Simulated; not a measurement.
**CuF (model cell, started as NiAs type): a soft mode frozen in**

Wanted: the energy along a soft mode of CuF (model cell, started as NiAs type) and the structure at the end.

Main program and level: unnamed code; DFT PBEsol, scalar-relativistic, plane waves, PAW.

The structure was built from a prototype and need not be the compound's stable phase.

## Step 1: Starting point

It takes space group P6_3/mmc (No. 194, hexagonal). Conventional cell: a = 2.722 Å, b = 2.722 Å, c = 6.470 Å, α = 90.00°, β = 90.00°, γ = 120.00°. Cu has 6 F at 2.26 Å nearest. Nearest to F lie 6 Cu at 2.26 Å. Farther neighbours and most contacts between anions are not listed.

## Step 2: Response at finite wavevector

The cell comes from relaxations at this level that are not shown. Stability and thermal properties need the whole zone. Linear response on a 3×3×2 q mesh gives force constants as far as a supercell of that size would.

The input, input.yaml:

```yaml
crystal:
  lattice:
    - [2.7224252891, 2.7281e-06, 0.0]
    - [-1.3612150072, 2.3576880962, 0.0]
    - [0.0, 0.0, 6.4699573338]
  atoms:
    - { symbol: Cu, position: [0.0, 0.0, 0.0] }
    - { symbol: Cu, position: [0.0, 0.0, 0.5] }
    - { symbol: F, position: [0.3333333333, 0.6666666667, 0.25] }
    - { symbol: F, position: [0.6666666667, 0.3333333333, 0.75] }
kpoints:
  mp_grid: { grid: [15, 15, 8] }
hamiltonian:
  xc: pbesol
scf:
  occupations: { method: methfessel_paxton, width: 0.2 }
output:
  eigenvalues: true
phonons:
  method: dfpt
  qmesh: [3, 3, 2]
  temperatures: { t_max: 1000, t_step: 50 }
  qpath:
    path:
      - [[0.0, 0.0, 0.0], [0.5, 0.0, 0.0], [0.33333333, 0.33333333, 0.0], [0.0, 0.0, 0.0], [0.0, 0.0, 0.5], [0.5, 0.0, 0.5], [0.33333333, 0.33333333, 0.5], [0.0, 0.0, 0.5]]
      - [[0.5, 0.0, 0.5], [0.5, 0.0, 0.0]]
      - [[0.33333333, 0.33333333, 0.5], [0.33333333, 0.33333333, 0.0]]
    npoints: 10
```

Started as:

```console
$ dft run input.yaml --threads 4 --pin off --max-ram 7168MiB --backend cpu --events-out ev --progress --plain --runs-dir out
```

Numbers of over 12 decimals in the logs are rounded to 6 here.

Output:

```text
Warning: phonons: the dynamical matrix that this run interpolates holds no multipole term above the dipole-dipole one, and a site of this crystal is no centre of inversion, so its interpolated transverse optical and acoustic branches and sound speeds can stay off near Gamma, and the density of states and the thermodynamics with them. What a run solves at a wave vector of phonons.qpoints, Gamma apart, where the deck admits one, is free of this, and under fd what a larger phonons.supercell samples
Engine: dft, aarch64-unknown-linux-gnu
Pseudopotentials: kind: paw
Pseudopotential: Cu, paw, valence charge 19, recommended cutoff 420 eV (normal), Cu.paw
Pseudopotential: F, paw, valence charge 7, recommended cutoff 420 eV (normal), F.paw
Functional definition: PBEsol
  exchange = pbesol_x
  correlation = pbesol_c
Crystal: 4 atoms, lattice volume = 41.528 Å³
Basis set: ecut = 420 eV, 843 PW (Γ), exchange–correlation on 40×40×96 points (8 copies of the dense FFT grid, shifted against one another)
Bands: 32, of which v1, the nominal top of the filled ones, is band 26 counted from 1 (25 counted from 0)
Symmetry: 24 space group operations
k-points: 135 of 1800
Non-local potential: Cu, projectors of the file, l = 0: 3, l = 1: 2, l = 2: 3, l = 3: 1
Non-local potential: F, projectors of the file, l = 0: 2, l = 1: 2, l = 2: 1
PAW form: soft (Blöchl's): semilocal exchange-correlation on the pseudo side does not see the compensation charge
PAW frozen core: Cu, regenerated for the run's functional, and the local potential with it (the file was generated under x = pbe(κ = 0.804, μ = 0.219515), c = pbe(β = 0.066725))
PAW frozen core: F, regenerated for the run's functional, and the local potential with it (the file was generated under x = pbe(κ = 0.804, μ = 0.219515), c = pbe(β = 0.066725))
PAW one-centre angular grid: Cu, 590 points (default); XC on 64 Gauss nodes
PAW one-centre angular grid: F, 110 points (default); XC on 64 Gauss nodes
Initial density: superposition of atomic densities (neutral atoms: chi_scale 0, normalization atom), corrected by the library's trained network
Initial wavefunctions: pseudopotential atomic-orbital guess
Functional: x = pbesol(κ = 0.804, μ = 0.123457), c = pbesol(β = 0.046)
SCF iter   1: F=—  HF=-14775.866106 eV  |F-HF|=—  |Δ(HF+E_count)|=         —  Δρ=2.29e-2  dr2=1.38e-1  ethr=1.77e-3  ⟨swp⟩=4.4  Hψ=14667  notcnv=0
preconditioner: auto → LDOS  [metal: Δε(μ)=0.120 eV  Ē_g=13.175 eV  σ=0.200 eV  W_gap=0.43  n_scr=10 (ndim 8)  ℏωp=34.6 eV  f_vac=0.011  D(μ)=2.11/eV (n_scr^D=24)  β→1.0]
SCF iter   2: F=—  HF=-14775.984160 eV  |F-HF|=—  |Δ(HF+E_count)|=   1.18e-1  S|Δr|=    0.00e0  Δρ=4.92e-2  dr2=5.30e-1  ethr=2.66e-4  ⟨swp⟩=2.0  Hψ=9509  notcnv=0  defer=211  recentre
preconditioner: auto → Kerker (q_TF=auto, 2.832 Å⁻¹)  [metal: Δε(μ)=0.047 eV  Ē_g=13.521 eV  σ=0.200 eV  W_gap=0.20  n_scr=10 (ndim 8)  ℏωp=34.6 eV  f_vac=0.006  D(μ)=1.86/eV (n_scr^D=22)  β→0.5]
SCF iter   3: F=—  HF=-14775.828039 eV  |F-HF|=—  |Δ(HF+E_count)|=   1.56e-1  S|Δr|=    0.00e0  Δρ=5.04e-3  dr2=5.71e-3  ethr=2.66e-4  ⟨swp⟩=2.0  Hψ=8218  notcnv=0  defer=211
SCF iter   4: F=—  HF=-14775.826189 eV  |F-HF|=—  |Δ(HF+E_count)|=   1.85e-3  S|Δr|=    0.00e0  Δρ=1.62e-3  dr2=8.91e-4  ethr=1.10e-5  ⟨swp⟩=2.0  Hψ=6918  notcnv=0  defer=58
SCF iter   5: F=—  HF=-14775.825966 eV  |F-HF|=—  |Δ(HF+E_count)|=   2.23e-4  S|Δr|=    0.00e0  Δρ=5.77e-4  dr2=9.57e-5  ethr=1.71e-6  ⟨swp⟩=2.0  Hψ=5750  notcnv=0  defer=58
SCF iter   6: F=—  HF=-14775.825950 eV  |F-HF|=—  |Δ(HF+E_count)|=   1.63e-5  S|Δr|=    0.00e0  Δρ=1.68e-4  dr2=8.19e-6  ethr=1.84e-7  ⟨swp⟩=2.1  Hψ=6533  notcnv=0  defer=58
SCF iter   7: F=—  HF=-14775.825957 eV  |F-HF|=—  |Δ(HF+E_count)|=   6.97e-6  S|Δr|=    0.00e0  Δρ=9.28e-5  dr2=4.06e-6  ethr=1.57e-8  ⟨swp⟩=1.0  Hψ=4109  notcnv=0  defer=58
SCF iter   8: F=—  HF=-14775.825955 eV  |F-HF|=—  |Δ(HF+E_count)|=   1.96e-6  S|Δr|=    0.00e0  Δρ=1.63e-5  dr2=1.22e-7  ethr=7.81e-9  ⟨swp⟩=1.8  Hψ=5802  notcnv=0  defer=58
SCF iter   9: F=—  HF=-14775.825955 eV  |F-HF|=—  |Δ(HF+E_count)|=   2.95e-8  S|Δr|=    0.00e0  Δρ=3.80e-6  dr2=5.07e-9  ethr=2.35e-10  ⟨swp⟩=2.0  Hψ=6566  notcnv=0  defer=58
SCF iter  10: F=—  HF=-14775.825955 eV  |F-HF|=—  |Δ(HF+E_count)|=   2.42e-9  S|Δr|=    0.00e0  Δρ=7.02e-7  dr2=1.27e-10  ethr=9.76e-12  ⟨swp⟩=2.0  Hψ=5353  notcnv=0  defer=58
SCF iter  11: F=-14775.825955 eV  HF=-14775.825955 eV  |F-HF|=3.64e-12  |Δ(HF+E_count)|=  6.00e-11  S|Δr|=    0.00e0  Δρ=1.70e-7  dr2=5.82e-12  ethr=1.00e-12  ⟨swp⟩=7.9  Hψ=21956  notcnv=0
SCF 1 converged in 11 iterations: F = -14775.825955 eV  dr2 = 5.82e-12
  greatest PAW one-centre occupation: 1.000 electrons in one spin orbital (limit 2), on the Cu atom at site 1 (counted from 0), in its partial waves of l = 0
Initial density: read from a saved state, or passed on in memory by an earlier SCF of this step, an earlier step, the calling program or the single point that the run made first
iter 1 solved again at ethr=2.69e-9 eV; its pass at ethr=3.10e-3 eV (dr2=1.40e-6 eV) is discarded
SCF iter   1: F=—  HF=-14775.825954 eV  |F-HF|=—  |Δ(HF+E_count)|=         —  Δρ=2.58e-7  dr2=2.03e-11  ethr=2.69e-9  ⟨swp⟩=3.8  Hψ=28369  notcnv=0
preconditioner: auto → Kerker (q_TF=auto, 2.832 Å⁻¹)  [metal: Δε(μ)=0.135 eV  Ē_g=13.278 eV  σ=0.200 eV  W_gap=0.47  n_scr=10 (ndim 8)  ℏωp=34.6 eV  f_vac=0.010  D(μ)=2.18/eV (n_scr^D=24)]
SCF iter   2: F=-14775.825955 eV  HF=-14775.825955 eV  |F-HF|=3.64e-12  |Δ(HF+E_count)|=   4.04e-7  S|Δr|=    0.00e0  Δρ=1.60e-7  dr2=5.71e-12  ethr=1.00e-12  ⟨swp⟩=4.0  Hψ=19162  notcnv=0
SCF 2 converged in 2 iterations: F = -14775.825955 eV  dr2 = 5.71e-12
phonons: the bands overlap, so this run is a metal and interpolates without the dipole-dipole term. If the crystal is really an insulator or semiconductor, its LO-TO splitting is missing
NSCF: frozen V_eff on 135 k-points
WARN: eigensolver did not converge (k=2): 1 band(s) unlocked after 20 sweeps at ethr=1.48e-12 eV (storage-precision floor; scheduled 1.00e-12 eV) (lowest unlocked band 31, counted from 0; max residual 4.12e-6 eV among the unlocked bands, 4.12e-6 eV over every band; other slots of this pass that fall short are told together in one closing line; warning suppressed until the next SCF loop or pass starts)
WARN: eigensolver did not converge in 3 slots of this pass, the one above among them; of largest residual over every band (k=3): 1 band(s) unlocked (lowest unlocked band 31, counted from 0; max residual 5.93e-3 eV among the unlocked bands, 5.93e-3 eV over every band); of lowest unlocked band (k=2): band 31
NSCF: frozen V_eff on 901 k-points
DFPT response loops at q = (0, 0, 0) (fractional): preconditioner auto → Kerker (q_TF=auto, 2.832 Å⁻¹) (partly filled bands, converged f_vac=0.010); β = 1.00, the filter's whole step (`scf.mixing.beta` (0.50) is not read by the response loops under this deck's `scf.mixing.preconditioner`; to damp them name `kerker` or `kerker_dos`, under which they read `scf.mixing.beta`, and type it under 1.00, their step now; both keys bind the ground state too); Broyden in place of MSR1
NSCF: frozen V_eff on 1802 k-points
DFPT response loops at q = (0, 0, -0.5) (fractional): mixed as the last ones told, above
NSCF: frozen V_eff on 3600 k-points
DFPT response loops at q = (0, 0.333333, 0) (fractional): mixed as the last ones told, above
phonons.qmesh, q = [0.0000, 0.3333, 0.0000]: its response loops start from zero, take more passes and end by a threshold: the memory limit or budget leaves too little room for the subspace of the ground state's own states beside the solves, or none could be made (phonons.method)
NSCF: frozen V_eff on 3600 k-points
DFPT response loops at q = (0, 0.333333, -0.5) (fractional): mixed as the last ones told, above
phonons.qmesh, q = [0.0000, 0.3333, -0.5000]: its response loops start from zero, take more passes and end by a threshold: the memory limit or budget leaves too little room for the subspace of the ground state's own states beside the solves, or none could be made (phonons.method)
NSCF: frozen V_eff on 3600 k-points
DFPT response loops at q = (0.333333, 0.333333, 0) (fractional): mixed as the last ones told, above
phonons.qmesh, q = [0.3333, 0.3333, 0.0000]: its response loops start from zero, take more passes and end by a threshold: the memory limit or budget leaves too little room for the subspace of the ground state's own states beside the solves, or none could be made (phonons.method)
NSCF: frozen V_eff on 3600 k-points
DFPT response loops at q = (0.333333, 0.333333, -0.5) (fractional): mixed as the last ones told, above
phonons.qmesh, q = [0.3333, 0.3333, -0.5000]: its response loops start from zero, take more passes and end by a threshold: the memory limit or budget leaves too little room for the subspace of the ground state's own states beside the solves, or none could be made (phonons.method)
SCF converged after 11 iterations
Stability not checked: this state was not tested for a lower state beside it, because cold or Methfessel-Paxton smearing, or corrected tetrahedra, fill the levels in a way that the test cannot read (fill_not_monotonic; see scf.lower_state_search)
Free energy (F): -14775.825955 eV
Harris-Foulkes:  -14775.825955 eV  (|F-HF|=3.64e-12)
Internal energy: -14775.838060 eV  (E = F + TS)
E sigma→0 (E₀):  -14775.828981 eV
Entropy (-TS):   0.012106 eV (3.026 meV/atom)
Fermi energy:    11.190947 eV
--- Per-component energies (eV) ---
  E_band       = -862.880740
  E_kinetic    = 1010.958183
  E_local      = -9909.111414  (includes V_loc(G=0)·N_el)
  E_nonlocal   = 968.359616
  E_hartree    = 4289.785229
  E_xc         = -328.955457
  E_vxc        = -425.300996  (∫ρ·V_xc dr)
  E_paw        = -3670.579878  (= ΣΔE_a)
  E_vpaw       = -1087.361315  (= ΣTr[D̂ρ^β])
  E_aug_tail   = 0.004690  (compensation charges beyond the density's cutoff)
  E_ewald      = -7136.796320
  E_core_change = 0.497290  (= ΣΔE_core)
  E_smearing   = 0.012106  (= −TS)
  E_closure    = 0.000000  (closes the sum)
  Σ components = -14775.825955   (vs F -14775.825955, Δ=0.00e0)
--- Band table (eV; the first three rows and the last of 135) ---
  k-point 0: bands = [... 22 lower, 10.4222, 10.5073, 10.5073, 10.7980, 10.7980, 14.3661, 16.6026, 23.7402, ... 2 higher]
  k-point 1: bands = [... 22 lower, 10.4970, 10.5139, 10.5139, 10.7838, 10.7838, 14.0120, 16.9830, 23.0394, ... 2 higher]
  k-point 2: bands = [... 22 lower, 10.5349, 10.5349, 10.7350, 10.7439, 10.7439, 13.2908, 17.7881, 21.9397, ... 2 higher]
  k-point 134: bands = [... 22 lower, 10.5758, 10.5758, 11.1631, 11.1631, 17.7938, 17.7938, 18.6983, 18.6983, ... 2 higher]
--- Phonons (Γ-DFPT): 4 representative perturbations + reference (Σ response iterations 13) ---
  ASR residual: 5.884e-5 → 0.000e0 eV/Å²; symmetrization residual: 1.105e-6 eV/Å²
  ASR residual per site (eV/Å²): 5.88e-5 5.88e-5 2.89e-5 2.89e-5
  Γ frequencies (cm⁻¹): -140.66 -140.66 -77.65 -77.65 -43.44 -43.44 0.00 0.00 0.00 223.15 229.57 234.08
--- Phonons (arbitrary-q DFPT): 6 irreducible q on the 3×3×2 mesh ---
  q = [0.0000, 0.0000, 0.0000] (star 1, of the zone-centre solve; hermiticity 2.02e-7, symmetrization 7.13e-8): -140.66 -140.66 -77.65 -77.65 -43.44 -43.44 -0.00 0.00 0.00 223.15 229.57 234.08
  q = [0.0000, 0.0000, -0.5000] (star 1, 4 solved perturbations in 1793 linear systems a pass and spin channel, the states on 901 of 1800 k-point pairs; hermiticity 6.60e-7, symmetrization 5.95e-8): -118.12 -118.12 -118.12 -118.12 -36.85 -36.85 -36.85 -36.85 145.35 145.35 232.65 232.65
  q = [0.0000, 0.3333, 0.0000] (star 6, 6 solved perturbations in 7410 linear systems a pass and spin channel, the states on 1800 of 1800 k-point pairs; hermiticity 4.56e-6, symmetrization 1.80e-6): -98.61 -96.65 -90.57 50.62 50.69 115.56 117.41 131.12 158.23 209.02 247.18 265.70
  q = [0.0000, 0.3333, -0.5000] (star 6, 6 solved perturbations in 7410 linear systems a pass and spin channel, the states on 1800 of 1800 k-point pairs; hermiticity 7.19e-6, symmetrization 7.22e-7): -81.21 -81.21 47.47 47.47 68.43 68.43 125.93 125.93 177.17 177.17 259.80 259.80
  q = [0.3333, 0.3333, 0.0000] (star 2, 4 solved perturbations in 3478 linear systems a pass and spin channel, the states on 1800 of 1800 k-point pairs; hermiticity 2.83e-6, symmetrization 2.19e-7): -131.02 -131.02 64.10 107.01 117.60 117.60 152.41 152.41 221.68 221.68 256.40 266.99
  q = [0.3333, 0.3333, -0.5000] (star 2, 4 solved perturbations in 3478 linear systems a pass and spin channel, the states on 1800 of 1800 k-point pairs; hermiticity 2.96e-6, symmetrization 1.07e-6): -138.42 -138.42 88.03 88.03 115.91 115.91 131.98 131.98 234.56 234.56 261.66 261.66
  sum rule: each row above includes the acoustic sum rule's correction from the zone centre's row sums; it moved no ω² by more than (0.64 cm⁻¹)²
  mesh force constants: q→R imaginary residual 0.00e0; ASR residual 5.884e-5 → 0.000e0 eV/Å²; symmetrization residual 2.220e-15 eV/Å²
  interpolated dispersion: 93 rows × 12 modes
  density of states and harmonic sums: on the 27×27×10 q-mesh, interpolated from the force constants of a 3×3×2 supercell (no non-analytic term)
  largest difference from the sums on the solved wave vectors: F 5.95e-2 eV, S 7.90e-5 and C_V 2.25e-5 eV/K
  zero-point energy: 0.083911 eV/cell   skipped modes (ω ≤ 0): 1352, of them read as no rigid motion or as one in doubt: 1349 (2.829e0 modes/cell left out, lowest -140.66 cm⁻¹)   left out of the sums: 2.36e-1 of the cell's modes: C_V's classical limit lies that fraction below 3 k_B per atom; for a crystal, a wire or a layer, F and S can be off by more, and a phonons.interpolated_qmesh denser along its periods is the remedy for the sampling
```

Wall time 26 min (4 threads of Arm Neoverse V2, shared host); peak memory 4.4 GiB.

This run has no spin polarisation, although Cu can carry a moment.

This step gave:

```yaml
volume_per_atom: 10.38 Å³
gap_on_the_k_mesh: 0 eV
sum_rule_residual_before_enforcement: 5.88e-5 eV/Å²
lowest_frequency_on_the_path: -140.7 cm⁻¹
point_group: 6/mmm
highest_frequency_on_the_path_or_at_a_solved_wavevector: 314.5 cm⁻¹
highest_optical_mode_at_the_zone_centre_no_lo_to_term: 234.1 cm⁻¹
lowest_optical_zone_centre_mode: -140.7 cm⁻¹
lowest_mode_on_the_q_mesh_acoustic_modes_at_gamma_apart: -140.7 cm⁻¹
```

Frequencies (cm⁻¹) solved at each irreducible wavevector; negative means imaginary. Frequencies by wavevector, by row:

```
q in reciprocal lattice units  star  mode 1  mode 2  mode 3  mode 4  mode 10  mode 11  mode 12
                        0 0 0     1  -140.7  -140.7   -77.7   -77.7    223.2    229.6    234.1
                     0 0 -0.5     1  -118.1  -118.1  -118.1  -118.1    145.3    232.7    232.7
                   0 0.3333 0     6   -98.6   -96.7   -90.6    50.6      209    247.2    265.7
                0 0.3333 -0.5     6   -81.2   -81.2    47.5    47.5    177.2    259.8    259.8
              0.3333 0.3333 0     2    -131    -131    64.1     107    221.7    256.4      267
           0.3333 0.3333 -0.5     2  -138.4  -138.4      88      88    234.6    261.7    261.7
```

Interpolated from a 3×3×2 q mesh, rough between the solved points. The phonon branches at the labelled points (cm⁻¹):

```
    point  branch 1  branch 2  branch 3  branch 4  branch 9  branch 10  branch 11  branch 12
        Γ      -141      -141       -78       -78         0        223        230        234
  halfway      -109       -78       -75        34       182        189        210        213
        M      -126      -114       -69        61       158        208        291        314
  halfway      -131      -121        67        85       188        192        279        298
        K      -131      -131        64       107       222        222        256        267
  halfway       -89       -88        43        48       169        205        215        228
        Γ      -141      -141       -78       -78         0        223        230        234
  halfway      -136      -136       -92       -92        78        198        225        241
        A      -118      -118      -118      -118       145        145        233        233
  halfway       -64       -64       -41       -41       184        184        210        210
        L       -96       -96        61        61       176        176        305        305
  halfway      -123      -123        84        84       187        187        290        290
        H      -138      -138        88        88       235        235        262        262
  halfway       -81       -81        51        51       188        188        221        221
        A      -118      -118      -118      -118       145        145        233        233
jump to L       -96       -96        61        61       176        176        305        305
  halfway      -111      -106       -28        61       157        199        296        312
        M      -126      -114       -69        61       158        208        291        314
jump to H      -138      -138        88        88       235        235        262        262
  halfway      -135      -135        72       102       229        229        258        265
        K      -131      -131        64       107       222        222        256        267
```

Symmetry leaves 6 wavevectors to solve. The lowest mode among them, the acoustic zeros apart, lies at Γ and is imaginary, 140.7i cm⁻¹, so the energy falls along it.

## Step 3: The mode frozen in, largest atomic shift 0 Å

The mode followed lies at Γ with frequency 140.7i cm⁻¹ and is 2-fold degenerate, the softest among the wavevectors solved. At small amplitude the distorted cell has space group no. 11 by a symmetry search on the positions. The undistorted cell that holds it gives the zero of energy on the same k mesh.

input.yaml, the sections that differ from step 2:

```yaml
output:
  forces: true
  stress: true
  eigenvalues: true
# crystal, kpoints, hamiltonian, scf: as in step 2
# phonons: removed
```

Output:

```text
[...]
Crystal: 4 atoms, lattice volume = 41.528 Å³
Basis set: ecut = 420 eV, 843 PW (Γ), exchange–correlation on 40×40×90 points (8 copies of the dense FFT grid, shifted against one another)
Bands: 32, of which v1, the nominal top of the filled ones, is band 26 counted from 1 (25 counted from 0)
Symmetry: 24 space group operations
[...]
k-points: 135 of 1800
[...]
k-point 0: bands = [... 22 lower, 10.4222, 10.5073, 10.5073, 10.7980, 10.7980, 14.3660, 16.6025, 23.7401, ... 2 higher]
  k-point 1: bands = [... 22 lower, 10.4970, 10.5139, 10.5139, 10.7838, 10.7838, 14.0119, 16.9829, 23.0394, ... 2 higher]
  k-point 2: bands = [... 22 lower, 10.5349, 10.5349, 10.7350, 10.7439, 10.7439, 13.2908, 17.7881, 21.9397, ... 2 higher]
  k-point 134: bands = [... 22 lower, 10.5758, 10.5758, 11.1631, 11.1631, 17.7937, 17.7937, 18.6983, 18.6983, ... 2 higher]
[key lines of the parts left out:]
SCF converged after 9 iterations
Free energy (F): -14775.825955 eV
Fermi energy:    11.190943 eV
P = ⅓ Tr σ = 0.0007 GPa (0.007 kbar)
```

Run time: 2.1 s. Hardware: 4 threads; peak memory 0.42 GiB; 7.6 s of CPU time.

This step gave:

```yaml
pressure: 7.11e-4 GPa
energy_from_the_undistorted_cell: 0 meV/atom
```

The run ends at a pressure of 0.00 GPa.

(Continued in part 2 of 3.)

[Logs are printed without paths, hosts, clocks, repeated set-up lines and the standing remarks that a program may print on its own settings, such as how far it seeks lower states.]

[Hosts, paths, dates, database ids (printed as entryN), source tags and the programs' standing remarks are cut or masked in the printed files.]
